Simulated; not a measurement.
# Simulated STM of W(100)-(3x1) missing row, part 2 of 3

Wanted: filled- and empty-state images of W(100)-(3x1) missing row.

Plane-wave DFT, PBE, built-in PAW (the session's first sound run).

So far, work function, upper face (eV): step 2 (relaxation) 4.07.

**3. Band densities for the images**

This step: plane-wave DFT, PBE, built-in PAW; Tersoff-Hamann images.

In the Tersoff-Hamann model the current follows the density of the states between the Fermi level and the bias, at the tip's place. That density is a faint tail, so the mesh is dense, empty bands are added and converged tightly, and narrow windows give the spectrum.

input.yaml reads:

```yaml
crystal:
  lattice:
    - [9.48, 0.0, 0.0]
    - [0.0, 3.16, 0.0]
    - [0.0, 0.0, 23.32]
  atoms:
    - { symbol: W, position: [1.7e-09, 0.0, 0.3644939966] }
    - { symbol: W, position: [0.3333333317, 0.0, 0.3644939966] }
    - { symbol: W, position: [0.6666666667, 0.0, 0.3644939966] }
    - { symbol: W, position: [0.1666666667, 0.5, 0.4322469983] }
    - { symbol: W, position: [0.5000000017, 0.5, 0.4322469983] }
    - { symbol: W, position: [0.8333333317, 0.5, 0.4322469983] }
    - { symbol: W, position: [-0.0012412819, 0.0, 0.4999525299] }
    - { symbol: W, position: [0.3345746152, 0.0, 0.4999525299] }
    - { symbol: W, position: [0.6666666667, 0.0, 0.502189269] }
    - { symbol: W, position: [0.1666666667, 0.5, 0.5695621038] }
    - { symbol: W, position: [0.4973764149, 0.5, 0.5698577545] }
    - { symbol: W, position: [0.8359569184, 0.5, 0.5698577545] }
    - { symbol: W, position: [-0.0025322964, 0.0, 0.6290315129] }
    - { symbol: W, position: [0.3358656297, 0.0, 0.6290315129] }
kpoints:
  mp_grid: { grid: [8, 20, 1] }
hamiltonian:
  xc: pbe
scf:
  occupations: { method: fermi_dirac, width: 0.05 }
  convergence: { dr2_threshold: 1.0e-09 }
  n_extra_bands: 28
efield:
  axis: 3
  dipole_correction: true
  ramp_position: 0.97
  ramp_width: 0.06
output:
  band_densities:
    - { e_range: [-0.1, 0] }
    - { e_range: [-0.5, 0] }
    - { e_range: [-1.0, 0] }
    - { e_range: [0, 0.1] }
    - { e_range: [0, 0.5] }
    - { e_range: [0, 1.0] }
    - { e_range: [-2.0, -1.8] }
    - { e_range: [-1.8, -1.6] }
    - { e_range: [-1.6, -1.4] }
    - { e_range: [-1.4, -1.2] }
    - { e_range: [-1.2, -1.0] }
    - { e_range: [-1.0, -0.8] }
    - { e_range: [-0.8, -0.6] }
    - { e_range: [-0.6, -0.4] }
    - { e_range: [-0.4, -0.2] }
    - { e_range: [-0.2, 0.0] }
    - { e_range: [0.0, 0.2] }
    - { e_range: [0.2, 0.4] }
    - { e_range: [0.4, 0.6] }
    - { e_range: [0.6, 0.8] }
    - { e_range: [0.8, 1.0] }
    - { e_range: [1.0, 1.2] }
    - { e_range: [1.2, 1.4] }
    - { e_range: [1.4, 1.6] }
    - { e_range: [1.6, 1.8] }
    - { e_range: [1.8, 2.0] }
  band_residual_tolerance: 0.0001
  dos: { projected: true, e_range: [-5, 4] }
  write_potential: true
  write_density: true
  volumetric_format: npy
```

The run is started by

```console
$ dft run input.yaml --threads 4 --pin off --max-ram 12288MiB --backend cpu --events-out ev --progress --plain --runs-dir out
```

Numbers of over 12 decimals in the logs are rounded to 6 here.

The log of the run:

```text
[...]
Crystal: 14 atoms, lattice volume = 698.593 Å³
Basis set: ecut = 420 eV, 13697 PW (Γ)
Bands: 126, of which v1, the nominal top of the filled ones, is band 98 counted from 1 (97 counted from 0)
Symmetry: 4 space group operations
[...]
k-points: 55 of 160
[...]
SCF iter   1: F=—  HF=-145372.293881 eV  |F-HF|=—  |Δ(HF+E_count)|=         —  Δρ=6.10e-3  dr2=2.40e0  ethr=1.77e-3  p=0.003 e·Å  D=8.18e-4 V/Å  ΔV_dip=-0.02 eV  dr2_dipole=3.89e-1  V_vac-E_F(+/−)=4.37/4.39 eV  ⟨swp⟩=9.9  Hψ=33168  notcnv=0  defer=243
[...]
SCF iter  12: F=-145372.187988 eV  HF=-145372.187988 eV  |F-HF|=1.16e-10  |Δ(HF+E_count)|=  9.02e-10  Δρ=1.46e-7  dr2=2.90e-10  ethr=1.00e-12  p=0.021 e·Å  D=5.32e-3 V/Å  ΔV_dip=-0.12 eV  dr2_dipole=7.78e-12  V_vac-E_F(+/−)=4.08/4.21 eV  ⟨swp⟩=18.1  Hψ=26168  notcnv=0
SCF 1 converged in 12 iterations: F = -145372.187988 eV  dr2 = 2.90e-10
[...]
NSCF: frozen V_eff on 26 k-points
efield: sawtooth ramp at fractional position 0.9700 (kept from the solve that this one continues, or follows in the run), width 0.0600; the density the first Hamiltonian is built on has a dipole p = 0.021 e·Å; the dipole correction subtracts the counter field D = 5.32e-3 V/Å, which shifts the + side's vacuum level by -0.12 eV against the − side's; the planar-averaged density in the ramp window peaks in size at 5.4e-7 e/Å³
[...]
SCF converged after 12 iterations
Free energy (F): -145372.187988 eV
[...]
Internal energy: -145372.066599 eV  (E = F + TS)
E sigma→0 (E₀):  -145372.127294 eV
Entropy (-TS):   -0.121389 eV (-8.671 meV/atom)
Fermi energy:    4.404782 eV
Dipole field:    D = 0.005320 V/Å  (p = 0.020539 e·Å, saw-weighted, corrected)
Work function:   Φ+ = 4.0821 eV   Φ− = 4.2062 eV
[...]
--- Band table (eV; the first three rows and the last of 55) ---
  k-point 0: bands = [... 94 lower, 4.0157, 4.0227, 4.0438, 4.1181, 4.2482, 4.4291, 4.6662, 4.7424, ... 24 higher]
  k-point 1: bands = [... 94 lower, 3.9676, 4.0019, 4.0682, 4.1943, 4.2359, 4.4019, 4.7011, 4.7708, ... 24 higher]
  k-point 2: bands = [... 94 lower, 3.9201, 3.9790, 4.1461, 4.1829, 4.3085, 4.3360, 4.6552, 4.7576, ... 24 higher]
  k-point 54: bands = [... 94 lower, 4.1303, 4.3989, 4.6736, 4.7499, 4.8070, 5.0406, 5.5579, 5.6066, ... 24 higher]
--- Band densities, each state counted as filled ---
  window                                       electrons  max residual (eV)  cut levels
  e_range: [-0.1, 0]                            1.700000             3.3e-6           0
  e_range: [-0.5, 0]                            7.837500             3.3e-6           0
  e_range: [-1, 0]                             14.487500             3.3e-6           0
  e_range: [0, 0.1]                             1.462500             1.1e-5           0
  e_range: [0, 0.5]                             6.562500             4.3e-5           0
  e_range: [0, 1]                              12.712500             5.0e-5           0
  e_range: [-2, -1.8]                           3.325000             2.3e-6           0
  e_range: [-1.8, -1.6]                         3.062500             2.2e-6           0
  e_range: [-1.6, -1.4]                         3.337500             2.2e-6           0
  e_range: [-1.4, -1.2]                         3.012500             2.2e-6           0
  e_range: [-1.2, -1]                           2.575000             2.3e-6           0
  e_range: [-1, -0.8]                           2.212500             2.4e-6           0
  e_range: [-0.8, -0.6]                         2.925000             2.4e-6           0
  e_range: [-0.6, -0.4]                         3.025000             2.5e-6           0
  e_range: [-0.4, -0.2]                         3.250000             2.6e-6           0
  e_range: [-0.2, 0]                            3.075000             3.3e-6           0
  e_range: [0, 0.2]                             2.487500             2.2e-5           0
  e_range: [0.2, 0.4]                           2.425000             2.7e-5           0
  e_range: [0.4, 0.6]                           2.337500             4.3e-5           0
  e_range: [0.6, 0.8]                           3.200000             3.5e-5           0
  e_range: [0.8, 1]                             2.262500             5.0e-5           0
  e_range: [1, 1.2]                             3.312500             3.5e-5           0
  e_range: [1.2, 1.4]                           3.750000             3.4e-5           0
  e_range: [1.4, 1.6]                           3.950000             3.4e-5           0
  e_range: [1.6, 1.8]                           3.825000             3.4e-5           0
  e_range: [1.8, 2]                             3.825000             3.4e-5           0
```

Elapsed: 3.4 min, on 4 threads of Intel Xeon Platinum 8488C (Sapphire Rapids), shared host; peak memory 5.5 GiB; 13 min of CPU time.

This step gave:

```
energy at zero smearing        : -145372.1273 eV
work function, upper face      : 4.082 eV
work function, lower face      : 4.206 eV
dipole along the normal        : 0.02054 e·Å
decay constant at -0.1 V       : 1.020 Å⁻¹
decay constant at -0.5 V       : 1.028 Å⁻¹
decay constant at -1 V         : 1.054 Å⁻¹
decay constant at +0.1 V       : 1.007 Å⁻¹
decay constant at +0.5 V       : 0.9737 Å⁻¹
decay constant at +1 V         : 0.9489 Å⁻¹
step between the vacuum levels : -0.1241 eV
```

Tip height over the top atom over a1 and a2. Constant current at the density 1.154e-05 e/Å^3, sample bias +0.1 V.

Ten even steps from '_' (3.13 Å) to '@' (4.24 Å):
```
@@@@@@@@@@@@@@@@%%##**++--..____::==**##%%@@
@@@@@@@@@@@@@@@@%%##**++--..____::==**##%%@@
@@@@@@@@@@@@@@@@%%##**++--..____::==**##%%@@
@@@@@@@@@@@@@@@@%%##**++--..____::==**##%%@@
@@@@@@@@@@@@@@@@%%%%**++--..____::==**##%%@@
@@@@@@@@@@@@@@@@%%%%**++--..__..::==**##%%@@
@@@@@@@@@@@@@@@@%%%%##++--..__..::==**##%%@@
@@@@@@@@@@@@@@@@%%%%##++--..__..::==**##%%@@
@@@@@@@@@@@@@@@@@@%%##++--..__..::==**##%%@@
@@@@@@@@@@@@@@@@@@%%##++--::__..--==**##%%@@
@@@@@@@@@@@@@@@@@@%%##++--::__..--==**##%%@@
@@@@@@@@@@@@@@@@@@%%##++--::__..--==**##%%@@
@@@@@@@@@@@@@@@@@@%%##++--::__..--==**##%%@@
@@@@@@@@@@@@@@@@@@%%##++--::__..--==**##%%@@
@@@@@@@@@@@@@@@@@@%%##++--..__..::==**##%%@@
@@@@@@@@@@@@@@@@%%%%##++--..__..::==**##%%@@
@@@@@@@@@@@@@@@@%%%%##++--..__..::==**##%%@@
@@@@@@@@@@@@@@@@%%%%**++--..__..::==**##%%@@
@@@@@@@@@@@@@@@@%%%%**++--..____::==**##%%@@
@@@@@@@@@@@@@@@@%%##**++--..____::==**##%%@@
@@@@@@@@@@@@@@@@%%##**++--..____::==**##%%@@
@@@@@@@@@@@@@@@@%%##**++--..____::==**##%%@@
@@@@@@@@@@@@@@@@%%##**++--..____::==**##%%@@
@@@@@@@@@@@@@@@@%%##**++--..____::==**##%%@@
```
Columns: a1 from 0 to 0.984; rows upwards: a2 from 0 to 0.958.

Tip height over the top atom over a1 and a2. Constant current at the density 8.446e-05 e/Å^3, sample bias +0.5 V.

Values in Å, 12 rows by 16 columns, each cell a mean:
```
4.20 4.23 4.25 4.25 4.23 4.18 4.09 3.94 3.65 3.35 3.11 3.22 3.53 3.83 4.03 4.15
4.19 4.23 4.25 4.25 4.23 4.18 4.09 3.94 3.65 3.35 3.11 3.23 3.53 3.83 4.03 4.15
4.19 4.23 4.24 4.24 4.23 4.18 4.08 3.93 3.65 3.35 3.11 3.23 3.53 3.83 4.03 4.14
4.19 4.23 4.24 4.24 4.23 4.18 4.08 3.93 3.65 3.35 3.11 3.23 3.53 3.83 4.03 4.14
4.19 4.22 4.24 4.24 4.22 4.18 4.08 3.93 3.65 3.35 3.12 3.23 3.53 3.83 4.03 4.14
4.19 4.22 4.24 4.24 4.22 4.18 4.08 3.93 3.65 3.35 3.12 3.23 3.53 3.83 4.03 4.14
4.19 4.22 4.24 4.24 4.22 4.18 4.08 3.93 3.65 3.35 3.12 3.23 3.53 3.83 4.03 4.14
4.19 4.23 4.24 4.24 4.22 4.18 4.08 3.93 3.65 3.35 3.12 3.23 3.53 3.83 4.03 4.14
4.19 4.23 4.24 4.24 4.23 4.18 4.08 3.93 3.65 3.35 3.11 3.23 3.53 3.83 4.03 4.14
4.19 4.23 4.25 4.25 4.23 4.18 4.09 3.93 3.65 3.35 3.11 3.23 3.53 3.83 4.03 4.15
4.19 4.23 4.25 4.25 4.23 4.18 4.09 3.94 3.65 3.35 3.11 3.23 3.53 3.83 4.03 4.15
4.20 4.23 4.25 4.25 4.23 4.18 4.09 3.94 3.65 3.35 3.11 3.22 3.53 3.83 4.03 4.15
```
Columns: a1 from 0 to 0.984; rows upwards: a2 from 0 to 0.958.

Tip height over the top atom over a1 and a2. Constant current at the density 2.181e-05 e/Å^3, sample bias -0.1 V.

Ten even steps from '_' (2.50 Å) to '@' (4.35 Å):
```
@@@@@@@@@@@@@@@@%%##**==--..____::==++##%%%%
@@@@@@@@@@@@@@@@%%##**==--..____::==++##%%%%
@@@@@@@@@@@@@@@@%%##**==--..____::==++##%%%%
@@@@@@@@@@@@@@@@%%##**==--..____::==++##%%%%
@@@@@@@@@@@@@@@@%%##**++--..____::==++##%%%%
@@@@@@@@@@@@@@@@%%##**++--..__..::==++##%%%%
@@@@@@@@@@@@@@@@%%##**++--..__..::==++##%%%%
@@@@@@@@@@@@@@@@%%##**++--..__..::==**##%%%%
@@@@@@@@@@@@@@@@%%##**++--::....::==**##%%%%
@@@@@@@@@@@@@@@@%%##**++--::....::==**##%%%%
@@@@@@@@@@@@@@@@%%##**++--::....::==**##%%%%
@@@@@@@@@@@@@@@@%%##**++--::....::==**##%%%%
@@@@@@@@@@@@@@@@%%##**++--::....::==**##%%%%
@@@@@@@@@@@@@@@@%%##**++--::....::==**##%%%%
@@@@@@@@@@@@@@@@%%##**++--::....::==**##%%%%
@@@@@@@@@@@@@@@@%%##**++--..__..::==**##%%%%
@@@@@@@@@@@@@@@@%%##**++--..__..::==++##%%%%
@@@@@@@@@@@@@@@@%%##**++--..__..::==++##%%%%
@@@@@@@@@@@@@@@@%%##**++--..____::==++##%%%%
@@@@@@@@@@@@@@@@%%##**==--..____::==++##%%%%
@@@@@@@@@@@@@@@@%%##**==--..____::==++##%%%%
@@@@@@@@@@@@@@@@%%##**==--..____::==++##%%%%
@@@@@@@@@@@@@@@@%%##**==--..____::==++##%%%%
@@@@@@@@@@@@@@@@%%##**==--..____::==++##%%%%
```
Columns: a1 from 0 to 0.984; rows upwards: a2 from 0 to 0.958.

Tip height over the top atom over a1 and a2. Constant current at the density 7.553e-05 e/Å^3, sample bias -0.5 V.

Ten even steps from '0' (2.69 Å) to '9' (4.34 Å):
```
9999999987643100245788
9999999987643100245788
9999999987643100245788
9999999987643100245788
9999999987643100245788
9999999987653100245788
9999999987653100245788
9999999987653100245788
9999999987653101245788
9999999987653101245788
9999999987653101245788
9999999987653101245788
9999999987653101245788
9999999987653101245788
9999999987653101245788
9999999987653100245788
9999999987653100245788
9999999987653100245788
9999999987643100245788
9999999987643100245788
9999999987643100245788
9999999987643100245788
9999999987643100245788
9999999987643100245788
```
Columns: a1 from 0 to 0.984; rows upwards: a2 from 0 to 0.958.

Density over a1 and a2. Constant height 4 Å over the top atom, sample bias -0.5 V.

Values in units of 1e-4 e/Å³, 12 rows by 16 columns, each cell a mean:
```
1.2 1.4 1.5 1.5 1.4 1.1 0.8 0.5 0.3 0.1 0.1 0.1 0.2 0.4 0.7 1.0
1.2 1.4 1.5 1.5 1.4 1.1 0.8 0.5 0.3 0.1 0.1 0.1 0.2 0.4 0.7 1.0
1.2 1.4 1.5 1.5 1.4 1.1 0.8 0.5 0.3 0.1 0.1 0.1 0.2 0.4 0.7 1.0
1.2 1.4 1.5 1.5 1.4 1.1 0.8 0.5 0.3 0.1 0.1 0.1 0.2 0.4 0.7 1.0
1.2 1.4 1.5 1.5 1.4 1.1 0.8 0.5 0.3 0.2 0.1 0.1 0.2 0.4 0.7 1.0
1.2 1.4 1.5 1.5 1.4 1.1 0.8 0.5 0.3 0.2 0.1 0.1 0.2 0.4 0.7 1.0
1.2 1.4 1.5 1.5 1.4 1.1 0.8 0.5 0.3 0.2 0.1 0.1 0.2 0.4 0.7 1.0
1.2 1.4 1.5 1.5 1.4 1.1 0.8 0.5 0.3 0.1 0.1 0.1 0.2 0.4 0.7 1.0
1.2 1.4 1.5 1.5 1.4 1.1 0.8 0.5 0.3 0.1 0.1 0.1 0.2 0.4 0.7 1.0
1.2 1.4 1.5 1.5 1.4 1.1 0.8 0.5 0.3 0.1 0.1 0.1 0.2 0.4 0.7 1.0
1.2 1.4 1.5 1.5 1.4 1.1 0.8 0.5 0.3 0.1 0.1 0.1 0.2 0.4 0.7 1.0
1.2 1.4 1.5 1.5 1.4 1.1 0.8 0.5 0.3 0.1 0.1 0.1 0.2 0.4 0.7 1.0
```
Columns: a1 from 0 to 0.984; rows upwards: a2 from 0 to 0.958.

Table of local density of states 4 A over the top atom by energy, zero at the Fermi level; values in e/(Å³ eV):

| energy (eV) | mean over the cell | over W (atom 13) |
| --- | --- | --- |
| -1.90 | 5.7e-6 | 7.7e-6 |
| -1.70 | 8.1e-6 | 1.1e-5 |
| -1.50 | 1.7e-5 | 2.4e-5 |
| -1.30 | 1.7e-5 | 2.2e-5 |
| -1.10 | 2.2e-5 | 2.7e-5 |
| -0.90 | 2.6e-5 | 3.3e-5 |
| -0.70 | 4.4e-5 | 5.4e-5 |
| -0.50 | 3.5e-5 | 4.4e-5 |
| -0.30 | 1.5e-4 | 2.2e-4 |
| -0.10 | 2.1e-4 | 3.1e-4 |
| -0.05 | 2.2e-4 | 3.2e-4 |
| 0.05 | 1.2e-4 | 1.6e-4 |
| 0.10 | 1.1e-4 | 1.5e-4 |
| 0.30 | 1.4e-4 | 1.9e-4 |
| 0.50 | 2.3e-4 | 3.4e-4 |
| 0.70 | 1.8e-4 | 2.9e-4 |
| 0.90 | 3.2e-4 | 4.9e-4 |
| 1.10 | 4.7e-4 | 8.2e-4 |
| 1.30 | 3.3e-4 | 5.8e-4 |
| 1.50 | 2.9e-4 | 5.7e-4 |
| 1.70 | 2.5e-4 | 4.7e-4 |
| 1.90 | 2.2e-4 | 3.8e-4 |

States from 0 to 0.1 eV. Table of planar mean of the window's density by height over the top atom:

| height over the top atom (Å) | planar mean of the window's density (e/Å³) |
| --- | --- |
| 1.50 | 0.00130 |
| 1.75 | 8.5e-4 |
| 2.00 | 5.5e-4 |
| 2.25 | 3.5e-4 |
| 2.50 | 2.2e-4 |
| 2.75 | 1.3e-4 |
| 3.00 | 8.3e-5 |
| 3.25 | 5.1e-5 |
| 3.50 | 3.1e-5 |
| 3.75 | 1.9e-5 |
| 4.00 | 1.2e-5 |
| 4.25 | 7.0e-6 |
| 4.50 | 4.2e-6 |
| 4.75 | 2.5e-6 |
| 5.00 | 1.5e-6 |
| 5.25 | 8.8e-7 |
| 5.50 | 5.2e-7 |
| 5.75 | 3.1e-7 |
| 6.00 | 1.8e-7 |
| 6.25 | 1.1e-7 |
| 6.50 | 6.3e-8 |
| 6.75 | 3.7e-8 |
| 7.00 | 2.2e-8 |

Projected DOS per atom over height of the atomic layer and energy from the Fermi level. Layers: W3 W3 W3 W3 W2 from below.

Ten even steps from '0' (0.33 states/eV) to '9' (2.47 states/eV), each cell a mean:
```
13432
13443
33343
74433
62335
30115
41115
50014
90113
71024
31024
31225
32335
42334
54334
45454
25564
01110
14333
44333
01211
02320
```
Columns: height of the atomic layer (Å) from 8.5 to 14.7 (not evenly spaced); rows upwards: energy from the Fermi level (eV) from -4.97 to 2.94.

Band density in the ca plane at fractional y = 0.000, with atoms of W within 0.2 Å of it.

Ten steps, logarithmic in the rise over the least value, from '0' (0.00 × 1e-2 Å⁻³) to '9' (4.00 × 1e-2 Å⁻³), each cell a mean:
```
00000012345799996334566764247887665432100000
00000012356899986423566653125677544321000000
00000012356787765323444332233455432211000000
00000012356777543333443322344444322110000000
00000012356777653334444333344433221100000000
00000012356788875334565554333322110000000000
00000012346899996324676764321111100000000000
00000012345688885323566664210000000000000000
00000012345788996323676764211111000000000000
00000012356899986334566664322221110000000000
00000012356787764334555443333332211000000000
00000012356777543334444322344443321100000000
00000012356777654333443322234444432110000000
00000012356888875323455443223566533221000000
00000012346899996423566764236888654321100000
00000012345689985334666764247877776432100000
00000011235799996334676664336777776532100000
00000011246899986323565553234676666532110000
00000011345787764223445543224565565432110000
00000011345676543223344442123555555432110000
00000011345677653223445442124555555432110000
00000011346788875323455543224666665432110000
00000011245899996324676654235677776532100000
00000011234689985334666664347877776532100000
```
Columns run along c (16.0 Å, from fractional 0.16 to 0.84 of the cell), rows up along a (9.5 Å). Atoms in or near the plane, at fractional coordinates: W at (0.36, 0.00), W at (0.36, 0.33), W at (0.36, 0.67), W at (0.50, 0.00), W at (0.50, 0.33), W at (0.50, 0.67), W at (0.63, 0.00), W at (0.63, 0.34).

Band density in the ca plane at fractional y = 0.000, with atoms of W within 0.2 Å of it.

Ten steps, logarithmic in the rise over the least value, from '0' (0.00 Å⁻³) to '9' (0.18 Å⁻³), each cell a mean:
```
00000012346899996434666663247877765421100000
00000012346899986433555653236777754321000000
00000012346788765323444443235566543211000000
00000012345677643223444443445555432110000000
00000012346777654333344444444444321100000000
00000012346888876433454555444332211000000000
00000012346899997433576665432221110000000000
00000012346788986434666664321111000000000000
00000012346899997434676665321111100000000000
00000012346899996433565665433222110000000000
00000012346787765333444454444433221100000000
00000012345677543233344444445544332110000000
00000012346777654323444443345555543210000000
00000012346788876423455543235667653221000000
00000012346899996434566653246878754321000000
00000012345789986434666664247877765432100000
00000012345799997434676664346777876432100000
00000012346899986433566553335777765432100000
00000011345788765323444443234555555432100000
00000011345676543222344432123444454432100000
00000011345677654322344432124444554432100000
00000012345788876423455543235666665432100000
00000012345899997433566654346787775432100000
00000012345789986434666664346877775432100000
```
Columns run along c (16.0 Å, from fractional 0.16 to 0.84 of the cell), rows up along a (9.5 Å). Atoms in or near the plane, at fractional coordinates: W at (0.36, 0.00), W at (0.36, 0.33), W at (0.36, 0.67), W at (0.50, 0.00), W at (0.50, 0.33), W at (0.50, 0.67), W at (0.63, 0.00), W at (0.63, 0.34).

(Part 2 of 3 ends here.)

[Logs are printed without paths, hosts, clocks, repeated set-up lines and the standing remarks that a program may print on its own settings, such as how far it seeks lower states.]

[Hosts, paths, dates, database ids (printed as entryN), source tags and the programs' standing remarks are cut or masked in the printed files.]
